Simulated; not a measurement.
# Te2Pd monolayer (1T) under biaxial strain in the plane of the sheet, part 2 of 3

Aim: how do the optical modes of Te2Pd monolayer (1T) shift and split under this strain?

DFT PBEsol, scalar-relativistic, plane waves, PAW; PAW set soft_1.

So far: Set-up; A rough relaxation first; Bringing the structure to rest.

### 4. Tight relaxation

Phonons need small forces and stress, so the relaxation is finished with tight tolerances on 12×12×1 k points.

input.yaml

```yaml
crystal:
  lattice:
    - [3.9647917863, 0.0, 0.0]
    - [-1.9823958931, 3.4336104076, 0.0]
    - [0.0, 0.0, 30.424]
  atoms:
    - { symbol: Pd, position: [0.0, 0.0, 0.328687878] }
    - { symbol: Te, position: [0.3333333333, 0.6666666667, 0.3735649888] }
    - { symbol: Te, position: [0.6666666667, 0.3333333333, 0.2838107672] }
  periodic: [true, true, false]
kpoints:
  mp_grid: { grid: [12, 12, 1] }
hamiltonian:
  xc: pbesol
  pseudopotentials: { kind: paw, paw: { folder: soft_1 }, xc_functional: pbe }
scf:
  occupations: { method: gaussian, width: 0.02 }
output:
  forces: true
  stress: true
  eigenvalues: true
  write_density: true
  write_potential: true
  elf: true
  volumetric_format: npy
relax:
  adjacent_minimum: "off"
  f_tol: 0.001
  max_steps: 60
  cell: { stress_2d_tol: 0.002 }
```

On the command line:

```bash
$ dft run input.yaml --threads 4 --pin off --max-ram 16384MiB --backend cpu --events-out ev --progress --plain --runs-dir out
```

Numbers of over 12 decimals in the logs are rounded to 6 here.

Output:

```text
[...]
Crystal: 3 atoms, lattice volume = 414.179 Å³
Basis set: ecut = 420 eV, 8201 PW (Γ), exchange–correlation on 54×54×432 points (8 copies of the dense FFT grid, shifted against one another)
Bands: 30, of which v1, the nominal top of the filled ones, is band 25 counted from 1 (24 counted from 0)
Symmetry: 12 space group operations
[...]
k-points: 19 of 144
[...]
° read free of the cell's end (the report's vacuum.weakly_bound_levels)
--- Relaxed structure (2 steps of the walk, 2 accepted, 1 SCFs on fresh bases) ---
[...]
cell:  # Å, volume = 414.0893 Å³
    - [3.964364, -2.8864408086708076e-11, 0]
    - [-1.982182, 3.433240, 0]
    - [0, 0, 30.424]
  atoms:
    - { symbol: Pd, position: [0, 0, 0.328687878] }
    - { symbol: Te, position: [0.333333, 0.666667, 0.373571] }
    - { symbol: Te, position: [0.666667, 0.333333, 0.283805] }
[key lines of the parts left out:]
SCF converged after 11 iterations
Free energy (F): -20710.537117 eV
Fermi energy:    -4.468489 eV
P = ½ c Tr σ = -0.0005 N/m
```

Wall time 6.3 s (4 threads of AMD EPYC 9R45, shared host); peak memory 0.87 GiB.

Little changed from the start: no atom moved by 0.005 Å and no cell edge by 0.1 %.

This step gave:

| Item | Value |
| --- | --- |
| gap on the k-mesh | 0.2424 eV |
| area per atom | 4.537 Å² |

ELF in the ac plane at fractional y = 0.333, with atoms of Te within 0.2 Å of it. It is the smooth field of the valence electrons, not physical close to the nuclei.

Values, 24 rows by 14 columns, each cell a mean:
```
0.00 0.00 0.00 0.00 0.00 0.00 0.00 0.00 0.00 0.00 0.00 0.00 0.00 0.00
0.00 0.00 0.00 0.00 0.00 0.00 0.00 0.00 0.00 0.00 0.00 0.00 0.00 0.00
0.00 0.00 0.00 0.00 0.00 0.00 0.00 0.00 0.00 0.00 0.00 0.00 0.00 0.00
0.00 0.00 0.00 0.00 0.00 0.00 0.00 0.00 0.00 0.00 0.00 0.00 0.00 0.00
0.00 0.00 0.00 0.00 0.00 0.00 0.00 0.00 0.00 0.00 0.00 0.00 0.00 0.00
0.00 0.00 0.00 0.00 0.00 0.00 0.00 0.00 0.00 0.00 0.00 0.00 0.00 0.00
0.00 0.00 0.00 0.00 0.00 0.00 0.00 0.00 0.00 0.00 0.00 0.00 0.00 0.00
0.00 0.00 0.00 0.00 0.00 0.00 0.00 0.00 0.00 0.00 0.00 0.00 0.00 0.00
0.00 0.00 0.00 0.00 0.00 0.00 0.00 0.00 0.00 0.00 0.00 0.00 0.00 0.00
0.00 0.00 0.00 0.00 0.00 0.00 0.00 0.00 0.00 0.00 0.00 0.00 0.00 0.00
0.00 0.00 0.00 0.00 0.00 0.00 0.00 0.00 0.00 0.00 0.00 0.00 0.00 0.00
0.00 0.00 0.00 0.00 0.00 0.00 0.00 0.00 0.00 0.00 0.00 0.00 0.00 0.00
0.01 0.02 0.02 0.02 0.01 0.01 0.01 0.00 0.00 0.00 0.00 0.00 0.00 0.01
0.22 0.29 0.33 0.31 0.25 0.16 0.08 0.03 0.01 0.01 0.01 0.02 0.05 0.11
0.56 0.61 0.63 0.62 0.58 0.46 0.29 0.11 0.04 0.02 0.03 0.07 0.21 0.39
0.40 0.44 0.45 0.45 0.42 0.34 0.25 0.15 0.11 0.10 0.10 0.13 0.21 0.30
0.34 0.25 0.22 0.23 0.30 0.42 0.45 0.39 0.31 0.26 0.28 0.36 0.44 0.44
0.49 0.24 0.11 0.17 0.40 0.60 0.59 0.45 0.32 0.26 0.28 0.40 0.55 0.61
0.19 0.06 0.02 0.03 0.13 0.35 0.53 0.65 0.70 0.72 0.71 0.67 0.58 0.43
0.01 0.00 0.00 0.00 0.01 0.03 0.05 0.10 0.13 0.14 0.13 0.11 0.07 0.04
0.00 0.00 0.00 0.00 0.00 0.00 0.00 0.00 0.00 0.00 0.00 0.00 0.00 0.00
0.00 0.00 0.00 0.00 0.00 0.00 0.00 0.00 0.00 0.00 0.00 0.00 0.00 0.00
0.00 0.00 0.00 0.00 0.00 0.00 0.00 0.00 0.00 0.00 0.00 0.00 0.00 0.00
0.00 0.00 0.00 0.00 0.00 0.00 0.00 0.00 0.00 0.00 0.00 0.00 0.00 0.00
```
Columns run along a (4.0 Å), rows up along c (30.4 Å). Atoms in or near the plane, at fractional coordinates: Te at (0.67, 0.28).

Valence density in the ac plane at fractional y = 0.333, with atoms of Te within 0.2 Å of it. It is the smooth field of the valence electrons, not physical close to the nuclei.

Ten steps, logarithmic in the rise over the least value, from '_' (0.00 × 1e0 e/Å³) to '@' (7.64 × 1e0 e/Å³), each cell a mean:
```
____________________________
____________________________
____________________________
____________________________
____________________________
____________________________
____________________________
____________________________
____________________________
____________________________
____________________________
____________________________
____________________________
____________________________
::::----::::..__________....
----====--::::..........::::
------------==++##%%%%**==--
::......::--==##@@@@@@##++--
______________............__
____________________________
____________________________
____________________________
____________________________
____________________________
```
Columns run along a (4.0 Å), rows up along c (30.4 Å). Atoms in or near the plane, at fractional coordinates: Te at (0.67, 0.28).

Electrostatic potential energy in the ac plane at fractional y = 0.333, with atoms of Te within 0.2 Å of it. With pseudopotentials it is smooth inside the atoms' cores, unlike the true potential.

Ten even steps from '_' (-11 eV) to '@' (0 eV), each cell a mean:
```
@@@@@@@@@@@@@@@@@@@@@@@@@@@@
@@@@@@@@@@@@@@@@@@@@@@@@@@@@
@@@@@@@@@@@@@@@@@@@@@@@@@@@@
@@@@@@@@@@@@@@@@@@@@@@@@@@@@
@@@@@@@@@@@@@@@@@@@@@@@@@@@@
@@@@@@@@@@@@@@@@@@@@@@@@@@@@
@@@@@@@@@@@@@@@@@@@@@@@@@@@@
@@@@@@@@@@@@@@@@@@@@@@@@@@@@
@@@@@@@@@@@@@@@@@@@@@@@@@@@@
@@@@@@@@@@@@@@@@@@@@@@@@@@@@
@@@@@@@@@@@@@@@@@@@@@@@@@@@@
@@@@@@@@@@@@@@@@@@@@@@@@@@@@
@@@@@@@@@@@@@@@@@@@@@@@@@@@@
@@@@@@@@@@@@@@@@@@@@@@@@@@@@
++==----++**##%%@@@@@@%%%%##
==::..::==**##%%%%%%%%%%##**
++++++++++==::....::..__..--
**%%%%%%##--..__..----____::
@@@@@@@@@@@@@@%%%%####%%%%@@
@@@@@@@@@@@@@@@@@@@@@@@@@@@@
@@@@@@@@@@@@@@@@@@@@@@@@@@@@
@@@@@@@@@@@@@@@@@@@@@@@@@@@@
@@@@@@@@@@@@@@@@@@@@@@@@@@@@
@@@@@@@@@@@@@@@@@@@@@@@@@@@@
```
Columns run along a (4.0 Å; values clipped at the 3rd and 97th percentile), rows up along c (30.4 Å). Atoms in or near the plane, at fractional coordinates: Te at (0.67, 0.28).

The largest force component left is 0.30 meV/Å, within the tolerances set.

### 5. Zone-centre response at rest

Phonons follow from the second derivative of the energy, found here by linear response.

The modes at rest are the reference of the series.

input.yaml, the sections that differ from step 4:

```yaml
crystal:
  lattice:
    - [3.964364127, 0.0, 0.0]
    - [-1.9821820635, 3.4332400439, 0.0]
    - [0.0, 0.0, 30.424]
  atoms:
    - { symbol: Pd, position: [0.0, 0.0, 0.328687878] }
    - { symbol: Te, position: [0.3333333333, 0.6666666667, 0.3735710559] }
    - { symbol: Te, position: [0.6666666667, 0.3333333333, 0.2838047001] }
  periodic: [true, true, false]
output:
  eigenvalues: true
phonons:
  method: dfpt
# kpoints, hamiltonian, scf: as in step 4
# relax: removed
```

Output:

```text
Warning: crystal.symmetry: narrowed to the stabiliser of the run's FFT grids — unitary ops 12 → 6. A phonons.method: dfpt run fills in the rows of the dynamical matrix that it does not solve by its symmetry operations, which is exact only for operations that map its FFT grids onto themselves: filled in by any other, the frequencies could depend on the order in which like atoms are typed, or, by more than the grids' own error, on where the crystal sits among the grids' points. Excluded: 6 operations. The run can therefore solve more perturbations, solve them on more k-points, or both, and cost more. [rest of the remark cut]
[...]
Crystal: 3 atoms, lattice volume = 414.089 Å³
Basis set: ecut = 420 eV, 8201 PW (Γ), exchange–correlation on 54×54×432 points (8 copies of the dense FFT grid, shifted against one another)
Bands: 30, of which v1, the nominal top of the filled ones, is band 25 counted from 1 (24 counted from 0)
Symmetry: 12 space group operations
k-points: 43 of 144 (irreducible under 2 space group operations, time reversal used)
[...]
SCF iter   1: F=—  HF=-20714.157301 eV  |F-HF|=—  |Δ(HF+E_count)|=         —  Δρ=6.44e-2  dr2=2.58e1  ethr=3.10e-3  ⟨swp⟩=18.9  Hψ=10367  notcnv=0
[...]
SCF iter  13: F=-20710.537117 eV  HF=-20710.537117 eV  |F-HF|=1.42e-10  |Δ(HF+E_count)|=  1.38e-10  Δρ=1.41e-8  dr2=8.20e-13  ethr=1.00e-12  ⟨swp⟩=23.6  Hψ=10010  notcnv=0
SCF 1 converged in 13 iterations: F = -20710.537117 eV  dr2 = 8.20e-13
[...]
DFPT response loops at Γ: preconditioner auto → none (the input reference at scf.mixing.eps_inf says where Resta's filter doesn't serve); β = 0.50; Broyden in place of MSR1
SCF converged after 13 iterations
Free energy (F): -20710.537117 eV
[...]
Internal energy: -20710.537117 eV  (E = F + TS)
E sigma→0 (E₀):  -20710.537117 eV
Fermi energy:    -4.468489 eV
[...]
--- Band table (eV; the first three rows and the last of 43) ---
  k-point 0: bands = [... 21 lower, -6.6774, -5.3688, -4.5888, -4.5888, -2.8299, -2.8299, -0.6735 (-0.6746°), -0.6290, ... 1 higher]
  k-point 1: bands = [... 21 lower, -6.7496, -5.2643, -4.9396, -4.6970, -3.2976, -2.9030, -0.5250 (-0.5265°), -0.3957, ... 1 higher]
  k-point 2: bands = [... 21 lower, -6.9900, -5.6768, -5.0268, -4.9589, -4.1270, -3.0173, -0.2290 (-0.2308°), -0.1098, ... 1 higher]
  k-point 42: bands = [... 21 lower, -7.8655, -7.2076, -6.8978, -5.8982, -4.3464, -3.5327, 0.5448 (0.5449°), 0.7157, ... 1 higher]
  ° read free of the cell's end (the report's vacuum.weakly_bound_levels)
--- Phonons (Γ-DFPT): 6 representative perturbations + reference, on 43 of 144 k-points (Σ response iterations 24) ---
  ASR residual: 4.246e-5 → 0.000e0 eV/Å²; symmetrization residual: 4.637e-5 eV/Å²
  The last average, over the group as it would stand without the narrowing to the FFT grids, took up to 1.189e-5 eV/Å² of the zone centre's force constants
  ASR residual per site (eV/Å²): 4.25e-5 1.33e-5 2.21e-5
  Γ frequencies (cm⁻¹): 0.00 0.00 0.00 122.13 122.13 141.63 201.35 201.35 205.06
  non-analytic LO–TO correction: not included (Born effective charges unavailable; polar crystals: no LO–TO splitting at Γ)
```

It took 38 s on 4 threads; peak memory 2 GiB; 2.3 min of CPU time.

Reading the cycles: dr2 is the Hartree energy of the density residual (eV), the measure of convergence; HF is the Harris–Foulkes estimate of the energy, which meets the free energy F at convergence.

Numbers from this step:

| Quantity | Value |
| --- | --- |
| sum-rule residual before enforcement | 4.25e-5 eV/Å² |
| point group | -3m |
| highest optical mode at the zone centre (no LO-TO term) | 205.1 cm⁻¹ |
| lowest optical zone-centre mode | 122.1 cm⁻¹ |

Without the LO-TO term. Patterns of degenerate modes are one choice out of their space. The modes at Γ (shares of kinetic energy by element, %):

| mode | frequency (cm⁻¹) | symmetry | Pd % | Te % |
| --- | --- | --- | --- | --- |
| 1 | 0.0 | acoustic | 29 | 71 |
| 2 | 0.0 | acoustic | 29 | 71 |
| 3 | 0.0 | acoustic | 29 | 71 |
| 4 | 122.1 | Eg | 0 | 100 |
| 5 | 122.1 | Eg | 0 | 100 |
| 6 | 141.6 | A1g | 0 | 100 |
| 7 | 201.3 | Eu | 71 | 29 |
| 8 | 201.3 | Eu | 71 | 29 |
| 9 | 205.1 | A2u | 71 | 29 |

Displacements in mode 4 (122.1 cm⁻¹), the largest set to 1:
```
Pd1  0.00  0.00  0.00
Te2 -0.03  1.00  0.00
Te3  0.03 -1.00  0.00
```

Displacements in mode 9 (205.1 cm⁻¹), the largest set to 1:
```
Pd1  0.00  0.00  1.00
Te2  0.00  0.00 -0.42
Te3  0.00  0.00 -0.42
```

Before it was imposed, the acoustic sum rule was missed by 4.2e-5 eV/Å². Small misses are needed for a sound result but don't prove that mesh and cutoff are converged. The lowest optical mode is real, 122 cm⁻¹.

### 6. Relaxation of a member: biaxial strain of -1 % in the plane of the sheet

The cell takes a biaxial strain of -1 % in the plane of the sheet. The cell is held, and the atoms relax in it.

input.yaml, the sections that differ from step 5:

```yaml
crystal:
  lattice:
    - [3.9247204858, 0.0, 0.0]
    - [-1.9623602429, 3.3989076434, 0.0]
    - [0.0, 0.0, 30.424]
  atoms:
    - { symbol: Pd, position: [0.0, 0.0, 0.328687878] }
    - { symbol: Te, position: [0.3333333333, 0.6666666667, 0.3735710559] }
    - { symbol: Te, position: [0.6666666667, 0.3333333333, 0.2838047001] }
  periodic: [true, true, false]
output:
  forces: true
  stress: true
  eigenvalues: true
relax:
  adjacent_minimum: "off"
  f_tol: 0.001
  max_steps: 60
# kpoints, hamiltonian, scf: as in step 5
# phonons: removed
```

Output:

```text
[...]
--- Relaxed structure (5 steps of the walk, 4 accepted, 0 SCFs on fresh bases) ---
  F+E_penalty+E_count = -20710.53121251 eV   max|allowed force component| = 1.185e-5 eV/Å
  cell:  # Å, volume = 405.8489 Å³
    - [3.924720, 0.0, 0.0]
    - [-1.962360, 3.398908, 0.0]
    - [0.0, 0.0, 30.424]
  atoms:
    - { symbol: Pd, position: [0, 0, 0.328687878] }
    - { symbol: Te, position: [0.333333, 0.666667, 0.374323] }
    - { symbol: Te, position: [0.666667, 0.333333, 0.283053] }
[key lines of the parts left out:]
SCF converged after 5 iterations
Free energy (F): -20710.531213 eV
Fermi energy:    -4.438606 eV
P = ½ c Tr σ = 0.7067 N/m
```

Elapsed: 7.4 s, on 4 threads; peak memory 0.83 GiB; 27 s of CPU time.

The steps of the relaxation:

| step | energy less that of the first step (eV) | largest force component (eV/Å) |
| --- | --- | --- |
| 1 | 0.0000 | 0.2233 |
| 2 | 0.0166 | 0.4134 |
| 3 | -0.0050 | 0.0139 |
| 4 | -0.0051 | 0.0034 |
| 5 | -0.0051 | 0.0000 |

Relaxation step 2 was tried and not accepted.

The run keeps the 12 symmetry operations that it works with, so distortions that break them were not tested.

The atoms that moved most (Å):

| atom | dx | dy | dz | length |
| --- | --- | --- | --- | --- |
| Te2 | 0.000 | 0.000 | 0.023 | 0.023 |
| Te3 | 0.000 | 0.000 | -0.023 | 0.023 |

Final coordinates:

```cif
data_structure
_symmetry_space_group_name_H-M 'P 1'
_symmetry_Int_Tables_number 1
_cell_length_a 3.9247
_cell_length_b 3.9247
_cell_length_c 30.4240
_cell_angle_alpha 90.000
_cell_angle_beta 90.000
_cell_angle_gamma 120.000
_cell_volume 405.85
loop_
_atom_site_label
_atom_site_type_symbol
_atom_site_fract_x
_atom_site_fract_y
_atom_site_fract_z
_atom_site_occupancy
Pd1 Pd 0.00000 0.00000 0.32869 1
Te2 Te 0.33333 0.66667 0.37432 1
Te3 Te 0.66667 0.33333 0.28305 1
```

Numbers from this step:

| Item | Value |
| --- | --- |
| gap on the k-mesh | 0.09975 eV |
| area per atom | 4.447 Å² |

The largest force component left is 0.012 meV/Å.

### 7. Modes of this member: biaxial strain of -1 % in the plane of the sheet

The zone-centre modes follow for biaxial strain of -1 % in the plane of the sheet.

input.yaml, the sections that differ from step 6:

```yaml
crystal:
  lattice:
    - [3.9247204858, 0.0, 0.0]
    - [-1.9623602429, 3.3989076434, 0.0]
    - [0.0, 0.0, 30.424]
  atoms:
    - { symbol: Pd, position: [0.0, 0.0, 0.328687878] }
    - { symbol: Te, position: [0.3333333333, 0.6666666667, 0.3743225046] }
    - { symbol: Te, position: [0.6666666667, 0.3333333333, 0.2830532514] }
  periodic: [true, true, false]
output:
  eigenvalues: true
phonons:
  method: dfpt
# kpoints, hamiltonian, scf: as in step 6
# relax: removed
```

Output:

```text
[...]
Crystal: 3 atoms, lattice volume = 405.849 Å³
Basis set: ecut = 420 eV, 8069 PW (Γ), exchange–correlation on 54×54×432 points (8 copies of the dense FFT grid, shifted against one another)
Bands: 30, of which v1, the nominal top of the filled ones, is band 25 counted from 1 (24 counted from 0)
Symmetry: 12 space group operations
k-points: 43 of 144 (irreducible under 2 space group operations, time reversal used)
[...]
SCF iter   1: F=—  HF=-20714.142012 eV  |F-HF|=—  |Δ(HF+E_count)|=         —  Δρ=6.47e-2  dr2=2.55e1  ethr=3.10e-3  ⟨swp⟩=18.7  Hψ=10255  notcnv=0
[...]
SCF iter  12: F=-20710.531213 eV  HF=-20710.531213 eV  |F-HF|=1.13e-10  |Δ(HF+E_count)|=  8.95e-10  Δρ=4.33e-8  dr2=5.55e-12  ethr=1.00e-12  ⟨swp⟩=25.3  Hψ=11007  notcnv=0
SCF 1 converged in 12 iterations: F = -20710.531213 eV  dr2 = 5.55e-12
[...]
DFPT response loops at Γ: preconditioner auto → none (partly filled bands, converged f_vac=0.775); β = 0.50; Broyden in place of MSR1
SCF converged after 12 iterations
Free energy (F): -20710.531213 eV
[...]
Internal energy: -20710.531211 eV  (E = F + TS)
E sigma→0 (E₀):  -20710.531212 eV
Entropy (-TS):   -0.000001 eV (-0.000 meV/atom)
Fermi energy:    -4.438601 eV
[...]
--- Band table (eV; the first three rows and the last of 43) ---
  k-point 0: bands = [... 21 lower, -6.7385, -5.4280, -4.4864, -4.4864, -2.7272, -2.7272, -0.6631 (-0.6643°), -0.5599, ... 1 higher]
  k-point 1: bands = [... 21 lower, -6.8049, -5.3171, -4.8547, -4.5928, -3.2245, -2.8108, -0.5183 (-0.5199°), -0.3557, ... 1 higher]
  k-point 2: bands = [... 21 lower, -7.0281, -5.6205, -5.0177, -4.9206, -4.0861, -2.9458, -0.2176 (-0.2195°), -0.0824, ... 1 higher]
  k-point 42: bands = [... 21 lower, -7.8318, -7.2320, -6.8879, -5.9056, -4.3867, -3.5083, 0.5393 (0.5393°), 0.7034, ... 1 higher]
  ° read free of the cell's end (the report's vacuum.weakly_bound_levels)
[...]
ASR residual: 6.616e-5 → 0.000e0 eV/Å²; symmetrization residual: 4.043e-5 eV/Å²
[...]
ASR residual per site (eV/Å²): 6.62e-5 3.18e-5 3.26e-5
  Γ frequencies (cm⁻¹): 0.00 0.00 0.00 122.96 122.96 142.39 206.45 206.45 208.27
[...]
```

It took 38 s on 4 threads; peak memory 2 GiB; 2.4 min of CPU time.

Numbers from this step:

```yaml
sum_rule_residual_before_enforcement: 6.62e-5 eV/Å²
highest_optical_mode_at_the_zone_centre_no_lo_to_term: 208.3 cm⁻¹
lowest_optical_zone_centre_mode: 123.0 cm⁻¹
```

Without the LO-TO term. Patterns of degenerate modes are one choice out of their space. The modes at Γ (shares of kinetic energy by element, %):

| mode | frequency (cm⁻¹) | symmetry | Pd % | Te % |
| --- | --- | --- | --- | --- |
| 1 | 0.0 | acoustic | 29 | 71 |
| 2 | 0.0 | acoustic | 29 | 71 |
| 3 | 0.0 | acoustic | 29 | 71 |
| 4 | 123.0 | Eg | 0 | 100 |
| 5 | 123.0 | Eg | 0 | 100 |
| 6 | 142.4 | A1g | 0 | 100 |
| 7 | 206.4 | Eu | 71 | 29 |
| 8 | 206.4 | Eu | 71 | 29 |
| 9 | 208.3 | A2u | 71 | 29 |

The lowest optical mode is real, 123 cm⁻¹, and the highest lies at 208.3 cm⁻¹.

[end of part 2 of 3]

[Logs are printed without paths, hosts, clocks, repeated set-up lines and the standing remarks that a program may print on its own settings, such as how far it seeks lower states.]

[Hosts, paths, dates, database ids (printed as entryN), source tags and the programs' standing remarks are cut or masked in the printed files.]
